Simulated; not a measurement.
# 3-layer Cl-SnSn-Cl chair (AA) in a perpendicular field, part 2 of 3

Aim: how the 3-layer Cl-SnSn-Cl chair (AA) screens a field along its normal, and what the field does to its bands. A positive field points along +c.

Plane-wave DFT, PBE-D3(BJ), built-in PAW (the session's first sound run).

So far. Step 2 (Relaxation): The lattice constant a goes from 4.587 to 4.858 Å.

## (3) Atoms held, field 0, start network

A sawtooth potential applies the field, turning back in the middle of the vacuum. With the dipole correction the typed value is the field outside the slab. The induced dipole is small, so the SCF threshold is tight.

The cell differs from the one that the last finished run ended in (c 77.840 → 39.143 Å).

Contents of input.yaml:

```yaml
crystal:
  lattice:
    - [4.8579706241, 0.0, 0.0]
    - [-2.4289853121, 4.2071259713, 0.0]
    - [0.0, 0.0, 39.1426536824]
  atoms:
    - { symbol: Cl, position: [0.6666666667, 0.3333333333, 0.2299282024] }
    - { symbol: Sn, position: [0.6666666667, 0.3333333333, 0.2905028511] }
    - { symbol: Sn, position: [0.3333333333, 0.6666666667, 0.3078918091] }
    - { symbol: Cl, position: [0.3333333333, 0.6666666667, 0.3684262967] }
    - { symbol: Cl, position: [0.6666666667, 0.3333333333, 0.4308116907] }
    - { symbol: Sn, position: [0.6666666667, 0.3333333333, 0.4913493186] }
    - { symbol: Sn, position: [0.3333333333, 0.6666666667, 0.5086506814] }
    - { symbol: Cl, position: [0.3333333333, 0.6666666667, 0.5691883093] }
    - { symbol: Cl, position: [0.6666666667, 0.3333333333, 0.6315737033] }
    - { symbol: Sn, position: [0.6666666667, 0.3333333333, 0.6921081909] }
    - { symbol: Sn, position: [0.3333333333, 0.6666666667, 0.7094971489] }
    - { symbol: Cl, position: [0.3333333333, 0.6666666667, 0.7700717976] }
kpoints:
  mp_grid: { grid: [12, 12, 1] }
  band_path:
    path: [[0, 0, 0], [0.5, 0, 0], [0.33333333, 0.33333333, 0], [0, 0, 0]]
    npoints: 16
hamiltonian:
  xc: pbe
  dispersion: d3bj
scf:
  occupations: { method: fermi_dirac, width: 0.02585 }
  convergence: { dr2_threshold: 1.0e-10 }
efield:
  axis: 3
  dipole_correction: true
  ramp_position: 0.97
  ramp_width: 0.06
  amplitude: 0
output:
  dos: { projected: true, e_range: [-6, 5] }
  bader: true
  write_potential: true
  write_density: true
  volumetric_format: npy
  elf: true
```

On the command line:

```sh
> dft run input.yaml --threads 4 --pin off --max-ram 12288MiB --backend cpu --events-out ev --progress --plain --runs-dir out
```

Numbers of over 12 decimals in the logs are rounded to 6 here.

What it wrote:

```text
[...]
Crystal: 12 atoms, lattice volume = 800.001 Å³
Basis set: ecut = 420 eV, 15617 PW (Γ)
Bands: 76, of which v1, the nominal top of the filled ones, is band 63 counted from 1 (62 counted from 0)
Symmetry: 6 space group operations
k-points: 19 of 144 (time reversal used)
[...]
SCF iter   1: F=—  HF=-42631.194975 eV  |F-HF|=—  |Δ(HF+E_count)|=         —  Δρ=2.17e-3  dr2=1.93e-1  ethr=1.77e-3  p=-0.000 e·Å  D=-1.57e-15 V/Å  ΔV_dip=0.00 eV  dr2_dipole=1.59e-7  V_vac-E_F(+/−)=6.85/6.85 eV  ⟨swp⟩=8.1  Hψ=6629  notcnv=0  defer=8
efield: sawtooth ramp at fractional position 0.9700 (set: `efield.ramp_position`, or a place that a band, a saddle search or an elastic batch's reference lends), width 0.0600; the density the first Hamiltonian is built on has a dipole p = -0.000 e·Å; the dipole correction subtracts the counter field D = -1.57e-15 V/Å, which shifts the + side's vacuum level by +0.00 eV against the − side's; the planar-averaged density in the ramp window peaks in size at 2.6e-6 e/Å³
[...]
SCF iter   2: F=—  HF=-42631.238578 eV  |F-HF|=—  |Δ(HF+E_count)|=   4.36e-2  Δρ=3.45e-3  dr2=3.37e-1  ethr=1.53e-4  p=0.000 e·Å  D=3.92e-5 V/Å  ΔV_dip=-0.00 eV  dr2_dipole=2.31e-7  V_vac-E_F(+/−)=5.88/5.88 eV  ⟨swp⟩=3.9  Hψ=2619  notcnv=0  defer=94
[...]
SCF iter  10: F=-42631.160818 eV  HF=-42631.160818 eV  |F-HF|=3.06e-10  |Δ(HF+E_count)|=   1.88e-9  Δρ=9.76e-8  dr2=6.76e-11  ethr=1.00e-12  p=0.000 e·Å  D=9.36e-8 V/Å  ΔV_dip=-0.00 eV  dr2_dipole=8.71e-13  V_vac-E_F(+/−)=6.40/6.40 eV  ⟨swp⟩=10.9  Hψ=5926  notcnv=0
SCF 1 converged in 10 iterations: F = -42631.160818 eV  dr2 = 6.76e-11
[...]
NSCF: frozen V_eff on 49 k-points
efield: sawtooth ramp at fractional position 0.9700 (kept from the solve that this one continues, or follows in the run), width 0.0600; the density the first Hamiltonian is built on has a dipole p = 0.000 e·Å; the dipole correction subtracts the counter field D = 9.36e-8 V/Å, which shifts the + side's vacuum level by -0.00 eV against the − side's; the planar-averaged density in the ramp window peaks in size at 2.8e-7 e/Å³
[...]
SCF converged after 10 iterations
Free energy (F): -42631.160818 eV
[...]
Internal energy: -42631.158621 eV  (E = F + TS)
E sigma→0 (E₀):  -42631.159720 eV
Entropy (-TS):   -0.002197 eV (-0.183 meV/atom)
Fermi energy:    -1.157578 eV
Dipole field:    D = -0.000001 V/Å  (p = -0.000002 e·Å, saw-weighted, corrected)
Work function:   Φ+ = 6.4045 eV   Φ− = 6.4045 eV
Levels:          The Fermi level and band energies are counted from a zero that moves with the ramp; work functions are not
[...]
--- Band table (eV; the first three rows and the last of 19) ---
  k-point 0: bands = [... 59 lower, -1.6225, -1.1978, -1.1978, -1.1689, -1.1689, -1.1447, -1.1447, 0.5490, ... 9 higher]
  k-point 1: bands = [... 59 lower, -2.1541, -1.2835, -1.2516, -1.2244, -0.5885, -0.5622, -0.5414, 0.6107, ... 9 higher]
  k-point 2: bands = [... 59 lower, -2.6181, -1.4816, -1.4414, -1.4059, 0.0103, 0.0380, 0.0594, 0.7817, ... 9 higher]
  k-point 18: bands = [... 59 lower, -3.1104, -2.6397, -2.4989, -2.3781, 2.2300, 2.2300, 2.2592, 2.2592, ... 9 higher]
--- Bader charges: 12 sites ---
  site symbol  charge [e]  shift [e]
     0     Cl     -0.5387     0.0013
     1     Sn      0.5381     0.0013
     2     Sn      0.5374     0.0013
     3     Cl     -0.5367     0.0013
     4     Cl     -0.5370     0.0013
     5     Sn      0.5369     0.0013
     6     Sn      0.5369     0.0013
     7     Cl     -0.5370     0.0013
     8     Cl     -0.5367     0.0013
     9     Sn      0.5374     0.0013
    10     Sn      0.5381     0.0013
    11     Cl     -0.5386     0.0013
  estimated error of the sums over rays = 1.4e-4 e
```

The job ended after 2.1 min (4 threads of Intel Xeon Platinum 8259CL at 2.50GHz (Skylake/Cascade Lake), shared host; peak memory 3 GiB; 8.3 min of CPU time).

Reading the cycles: dr2 is the Hartree energy of the density residual (eV), the measure of convergence; HF is the Harris–Foulkes estimate of the energy, which meets the free energy F at convergence.

Numbers from this step:

```yaml
energy_at_zero_smearing: -42631.1597 eV
work_function_upper_face: 6.405 eV
dipole_along_the_normal: -2.36e-6 e·Å
```

Running mean over a fixed 2.8 Å (it still follows the layers) of the planar mean; the ramp of the sawtooth is left out. Electron's electrostatic potential energy less the Fermi level against z:

z (Å), electron's electrostatic potential energy less the Fermi level (eV) and a bar from the least value:
```
        4       6.40 ##############################
        6       6.40 ##############################
        8       4.32 ######################
       10       0.95 ########
       12      -1.16 
       14       2.13 #############
       16       3.15 #################
       18       0.71 #######
       20      -0.95 #
       22       2.46 ##############
       24       3.21 #################
       26       0.51 #######
       28      -0.70 ##
       30       2.80 ################
       32       5.97 ############################
       34       6.40 ##############################
```

The density of states has structure finer than the step of the table below, so its rows give means over 0.2 eV, whole bins alone (the curve runs from -6 to 1.99 eV). Peaks (eV: height): -3.44: 24.3, -3.38: 29.3, -2.47: 24.6, -2.33: 38.7, -2.11: 51.7, -2.06: 78.6, -1.97: 35.5.

Table of density of states by energy, zero at the Fermi level; means over each step:

```csv
energy (eV),density of states (states/eV a cell)
-5.8,2.79
-5.6,2.72
-5.4,2.75
-5.2,3.03
-5.0,1.69
-4.8,0.188
-4.6,0
-4.4,0
-4.2,0
-4.0,0
-3.8,0
-3.6,5.19
-3.4,20.1
-3.2,18.4
-3.0,16.4
-2.8,14.2
-2.6,11.4
-2.4,18.0
-2.2,26.8
-2.0,30.9
-1.8,6.87
-1.6,2.58
-1.4,2.89
-1.2,5.49
-1.0,6.67
-0.8,7.81
-0.6,4.69
-0.4,2.95
-0.2,2.17
0.0,0.606
0.2,0.141
0.4,0.286
0.6,0.451
0.8,0.611
1.0,0.747
1.2,1.69
1.4,5.82
1.6,5.14
1.8,3.60
```

Projected DOS per atom over height of the atomic layer and energy from the Fermi level. Layers: Cl Sn Sn Cl Cl Sn Sn Cl Cl Sn Sn Cl from below.

Ten even steps from '_' (0.00 states/eV) to '@' (5.75 states/eV), each cell a mean:
```
________________________
__....____....____....__
________________________
________________________
________________________
________________________
________________________
__....____....____....__
________________________
________________________
..____::::____::::____..
@@____%%##____##%%____@@
::____::--____--::____::
::....::::....::::....::
--::::----::::----::::--
________..____..________
________________________
________________________
________________________
________________________
________________________
________________________
```
Columns: height of the atomic layer (Å) from 9 to 30.1 (not evenly spaced); rows upwards: energy from the Fermi level (eV) from -5.96 to 1.96.

The electronic bands at the labelled points (eV, zero at the Fermi level):

```csv
point,band 60,band 61,band 62,band 63,band 64,band 65,band 66,band 67
Γ,-0.46,-0.04,-0.04,-0.01,-0.01,0.01,0.01,1.71
halfway,-1.71,-0.54,-0.49,-0.44,1.36,1.39,1.42,2.19
M,-2.00,-0.86,-0.78,-0.71,1.20,1.24,1.27,2.97
halfway,-1.96,-1.26,-1.15,-1.05,2.31,2.35,2.39,3.13
K,-1.95,-1.48,-1.34,-1.22,3.39,3.39,3.42,3.42
halfway,-1.77,-0.85,-0.78,-0.71,2.09,2.12,2.16,2.33
Γ,-0.46,-0.04,-0.04,-0.01,-0.01,0.01,0.01,1.71
```

Valence density in the ca plane at fractional y = 0.333, with atoms of Cl and Sn within 0.2 Å of it. It is the smooth field of the valence electrons, not physical close to the nuclei.

Values in units of 1e0 e/Å³, 7 rows by 16 columns, each cell a mean:
```
0.0 0.0 0.0 0.0 0.0 0.0 0.2 0.3 0.2 0.4 0.1 0.0 0.0 0.0 0.3 0.2
0.0 0.0 0.0 0.0 0.0 0.1 1.0 1.1 1.0 4.5 0.4 0.0 0.0 0.2 1.2 0.9
0.0 0.0 0.0 0.0 0.0 0.1 1.1 1.2 1.6 7.9 0.5 0.0 0.0 0.2 1.2 1.1
0.0 0.0 0.0 0.0 0.0 0.0 0.5 0.6 0.3 1.0 0.2 0.0 0.0 0.1 0.7 0.4
0.0 0.0 0.0 0.0 0.0 0.0 0.0 0.1 0.1 0.2 0.1 0.0 0.0 0.0 0.1 0.0
0.0 0.0 0.0 0.0 0.0 0.0 0.0 0.0 0.0 0.1 0.1 0.1 0.1 0.0 0.0 0.0
0.0 0.0 0.0 0.0 0.0 0.0 0.0 0.0 0.0 0.1 0.1 0.0 0.1 0.0 0.0 0.0
```
Columns run along c (16.0 Å, from fractional 0.06 to 0.46 of the cell), rows up along a (4.9 Å). Atoms in or near the plane, at fractional coordinates: Cl at (0.23, 0.67), Sn at (0.29, 0.67), Cl at (0.43, 0.67).

ELF in the ca plane at fractional y = 0.333, with atoms of Cl and Sn within 0.2 Å of it. It is the smooth field of the valence electrons, not physical close to the nuclei.

Ten even steps from '0' (0.00) to '9' (0.88), each cell a mean:
```
00000000000000024788631245665200122000378752
00000000000000136999963233445310000003899974
00000000000000158999984221234410000016999996
00000000000000258975785210024420000027986687
00000000000000258974785200024420000037985687
00000000000000258999985221134410000016999996
00000000000000147999973233344310000003899985
00000000000000025788741235565300122000478752
00000000000000012454310135664201245300034320
00000000000000000000000134554211467520000000
00000000000000000000000024443212577630000000
00000000000000000000000124554212467620000000
00000000000000001344210135664201355300023310
```
Columns run along c (16.0 Å, from fractional 0.06 to 0.46 of the cell), rows up along a (4.9 Å). Atoms in or near the plane, at fractional coordinates: Cl at (0.23, 0.67), Sn at (0.29, 0.67), Cl at (0.43, 0.67).

Electrostatic potential energy in the ca plane at fractional y = 0.333, with atoms of Cl and Sn within 0.2 Å of it. With pseudopotentials it is smooth inside the atoms' cores, unlike the true potential.

Values in eV, 7 rows by 16 columns, each cell a mean:
```
  5   5   5   5   5   5   2   1  -2  -8   0   3   5   5   1   2
  5   5   5   5   5   4 -19 -22 -11  -6  -7   3   5   2 -26 -15
  5   5   5   5   5   4 -26 -29 -11   1  -9   3   5   1 -33 -22
  5   5   5   5   5   5  -4  -5  -6 -13  -2   3   5   4  -7  -3
  5   5   5   5   5   5   5   4   2  -1   1   3   5   5   5   4
  5   5   5   5   5   5   5   4   3   0  -1   3   4   5   5   4
  5   5   5   5   5   5   5   4   2   0   0   3   4   5   5   4
```
Columns run along c (16.0 Å, from fractional 0.06 to 0.46 of the cell; values clipped at the 3rd and 97th percentile), rows up along a (4.9 Å). Atoms in or near the plane, at fractional coordinates: Cl at (0.23, 0.67), Sn at (0.29, 0.67), Cl at (0.43, 0.67).

The work function of the upper face is 6.40 eV.

## (4) Single point, field 0.05 V/Å

Changes to input.yaml since step 3:

```diff
@@ -34,6 +34,4 @@
   ramp_width: 0.06
-  amplitude: 0
+  amplitude: 0.05
 output:
-  dos: { projected: true, e_range: [-6, 5] }
-  bader: true
   write_potential: true
@@ -41,2 +39 @@
   volumetric_format: npy
-  elf: true
```

What it wrote:

```text
[...]
Crystal: 12 atoms, lattice volume = 800.001 Å³
Basis set: ecut = 420 eV, 15617 PW (Γ)
Bands: 76, of which v1, the nominal top of the filled ones, is band 63 counted from 1 (62 counted from 0)
Symmetry: 6 space group operations
k-points: 19 of 144 (time reversal used)
[...]
k-point 0: bands = [... 59 lower, -1.6080, -1.2011, -1.2011, -1.1700, -1.1700, -1.1398, -1.1398, 0.5482, ... 9 higher]
  k-point 1: bands = [... 59 lower, -2.1399, -1.2865, -1.2525, -1.2199, -0.5917, -0.5636, -0.5363, 0.6099, ... 9 higher]
  k-point 2: bands = [... 59 lower, -2.6116, -1.4842, -1.4420, -1.4021, 0.0073, 0.0366, 0.0643, 0.7806, ... 9 higher]
  k-point 18: bands = [... 59 lower, -3.1050, -2.6409, -2.4987, -2.3763, 2.2214, 2.2271, 2.2580, 2.2623, ... 9 higher]
[key lines of the parts left out:]
SCF converged after 13 iterations
Free energy (F): -42631.163753 eV
Fermi energy:    -1.156218 eV
Dipole field:    D = 0.026545 V/Å  (p = 0.117356 e·Å, saw-weighted, corrected)
```

Run time: 83 s. Hardware: 4 threads; peak memory 2.7 GiB; 5.4 min of CPU time.

The dipole is 0.117 e·Å.

## (5) Atoms held, field -0.05 V/Å

Changes to input.yaml since step 4:

```diff
@@ -34,3 +34,3 @@
   ramp_width: 0.06
-  amplitude: 0.05
+  amplitude: -0.05
 output:
```

What it wrote:

```text
[...]
Crystal: 12 atoms, lattice volume = 800.001 Å³
Basis set: ecut = 420 eV, 15617 PW (Γ)
Bands: 76, of which v1, the nominal top of the filled ones, is band 63 counted from 1 (62 counted from 0)
Symmetry: 6 space group operations
k-points: 19 of 144 (time reversal used)
[...]
k-point 0: bands = [... 59 lower, -1.6080, -1.2011, -1.2011, -1.1700, -1.1700, -1.1398, -1.1398, 0.5482, ... 9 higher]
  k-point 1: bands = [... 59 lower, -2.1399, -1.2865, -1.2525, -1.2199, -0.5917, -0.5636, -0.5363, 0.6099, ... 9 higher]
  k-point 2: bands = [... 59 lower, -2.6116, -1.4842, -1.4420, -1.4021, 0.0073, 0.0366, 0.0643, 0.7806, ... 9 higher]
  k-point 18: bands = [... 59 lower, -3.1050, -2.6409, -2.4987, -2.3763, 2.2214, 2.2271, 2.2580, 2.2623, ... 9 higher]
[key lines of the parts left out:]
SCF converged after 13 iterations
Free energy (F): -42631.163753 eV
Fermi energy:    -1.156218 eV
Dipole field:    D = -0.026545 V/Å  (p = -0.117356 e·Å, saw-weighted, corrected)
```

The job ended after 87 s (4 threads; peak memory 2.7 GiB).

The dipole is -0.117 e·Å.

## (6) Atoms held, field 0.1 V/Å

Changes to input.yaml since step 5:

```diff
@@ -32,5 +32,5 @@
   dipole_correction: true
-  ramp_position: 0.97
-  ramp_width: 0.06
-  amplitude: -0.05
+  ramp_position: 0.9673
+  ramp_width: 0.0654
+  amplitude: 0.1
 output:
```

What it wrote:

```text
[...]
Crystal: 12 atoms, lattice volume = 800.001 Å³
Basis set: ecut = 420 eV, 15617 PW (Γ)
Bands: 76, of which v1, the nominal top of the filled ones, is band 63 counted from 1 (62 counted from 0)
Symmetry: 6 space group operations
k-points: 19 of 144 (time reversal used)
[...]
k-point 0: bands = [... 59 lower, -1.5912, -1.2126, -1.2126, -1.1691, -1.1691, -1.1272, -1.1272, 0.5455, ... 9 higher]
  k-point 1: bands = [... 59 lower, -2.1212, -1.2974, -1.2518, -1.2077, -0.6030, -0.5629, -0.5237, 0.6070, ... 9 higher]
  k-point 2: bands = [... 59 lower, -2.5953, -1.4936, -1.4416, -1.3911, -0.0036, 0.0372, 0.0766, 0.7770, ... 9 higher]
  k-point 18: bands = [... 59 lower, -3.0940, -2.6449, -2.4981, -2.3702, 2.2019, 2.2150, 2.2606, 2.2665, ... 9 higher]
[key lines of the parts left out:]
SCF converged after 13 iterations
Free energy (F): -42631.172544 eV
Fermi energy:    -1.150885 eV
Dipole field:    D = 0.052942 V/Å  (p = 0.234062 e·Å, saw-weighted, corrected)
```

Run time: 89 s. Hardware: 4 threads; peak memory 2.7 GiB.

The dipole is 0.234 e·Å.

## (7) Atoms held, field 0.2 V/Å

Changes to input.yaml since step 6:

```diff
@@ -34,3 +34,3 @@
   ramp_width: 0.0654
-  amplitude: 0.1
+  amplitude: 0.2
 output:
```

What it wrote:

```text
[...]
Crystal: 12 atoms, lattice volume = 800.001 Å³
Basis set: ecut = 420 eV, 15617 PW (Γ)
Bands: 76, of which v1, the nominal top of the filled ones, is band 63 counted from 1 (62 counted from 0)
Symmetry: 6 space group operations
k-points: 19 of 144 (time reversal used)
[...]
k-point 0: bands = [... 59 lower, -1.5117, -1.3061, -1.3061, -1.1290, -1.1290, -1.0518, -1.0518, 0.5099, ... 9 higher]
  k-point 1: bands = [... 59 lower, -2.0380, -1.3897, -1.2122, -1.1329, -0.6971, -0.5219, -0.4489, 0.5686, ... 9 higher]
  k-point 2: bands = [... 59 lower, -2.5108, -1.5822, -1.4039, -1.3180, -0.0971, 0.0779, 0.1507, 0.7305, ... 9 higher]
  k-point 18: bands = [... 59 lower, -3.0193, -2.6944, -2.4792, -2.3129, 2.0941, 2.1275, 2.2950, 2.3079, ... 9 higher]
[key lines of the parts left out:]
SCF converged after 14 iterations
Free energy (F): -42631.207221 eV
Fermi energy:    -1.089889 eV
Dipole field:    D = 0.102943 V/Å  (p = 0.455121 e·Å, saw-weighted, corrected)
```

It took 89 s on 4 threads; peak memory 2.7 GiB.

The dipole is 0.455 e·Å.

## (8) Single point, field 0.3 V/Å

Changes to input.yaml since step 7:

```diff
@@ -32,6 +32,8 @@
   dipole_correction: true
-  ramp_position: 0.9673
-  ramp_width: 0.0654
-  amplitude: 0.2
+  ramp_position: 0.9655
+  ramp_width: 0.0691
+  amplitude: 0.3
 output:
+  dos: { projected: true, e_range: [-6, 5] }
+  bader: true
   write_potential: true
@@ -39 +41,2 @@
   volumetric_format: npy
+  elf: true
```

What it wrote:

```text
[...]
Crystal: 12 atoms, lattice volume = 800.001 Å³
Basis set: ecut = 420 eV, 15617 PW (Γ)
Bands: 76, of which v1, the nominal top of the filled ones, is band 63 counted from 1 (62 counted from 0)
Symmetry: 6 space group operations
k-points: 19 of 144 (time reversal used)
[...]
0     Cl     -0.5599     0.0013
     1     Sn      0.5324     0.0013
     2     Sn      0.5373     0.0013
     3     Cl     -0.5270     0.0013
     4     Cl     -0.5466     0.0013
     5     Sn      0.5334     0.0013
     6     Sn      0.5358     0.0013
     7     Cl     -0.5338     0.0013
     8     Cl     -0.5400     0.0013
     9     Sn      0.5405     0.0013
    10     Sn      0.5446     0.0013
    11     Cl     -0.5168     0.0013
  estimated error of the sums over rays = 1.5e-4 e
[key lines of the parts left out:]
SCF converged after 15 iterations
Free energy (F): -42631.263113 eV
Fermi energy:    -0.969226 eV
Dipole field:    D = 0.150054 V/Å  (p = 0.663403 e·Å, saw-weighted, corrected)
```

Elapsed: 2.3 min, on 4 threads; peak memory 3 GiB.

The dipole is 0.663 e·Å.

(Part 2 of 3 ends here.)

[Logs are printed without paths, hosts, clocks, repeated set-up lines and the standing remarks that a program may print on its own settings, such as how far it seeks lower states.]

[Hosts, paths, dates, database ids (printed as entryN), source tags and the programs' standing remarks are cut or masked in the printed files.]

[Maps of the electrostatic potential energy from the program leave out the sawtooth potential of an applied field or a dipole correction, so their vacuum need not be flat; planar profiles and work functions include it.]

[The density of states shown here was stored with 400 of the rows of the run's finer table, so its peaks can read low, often by over a quarter, or be missed, and its means over a window can be off by a tenth or more.]
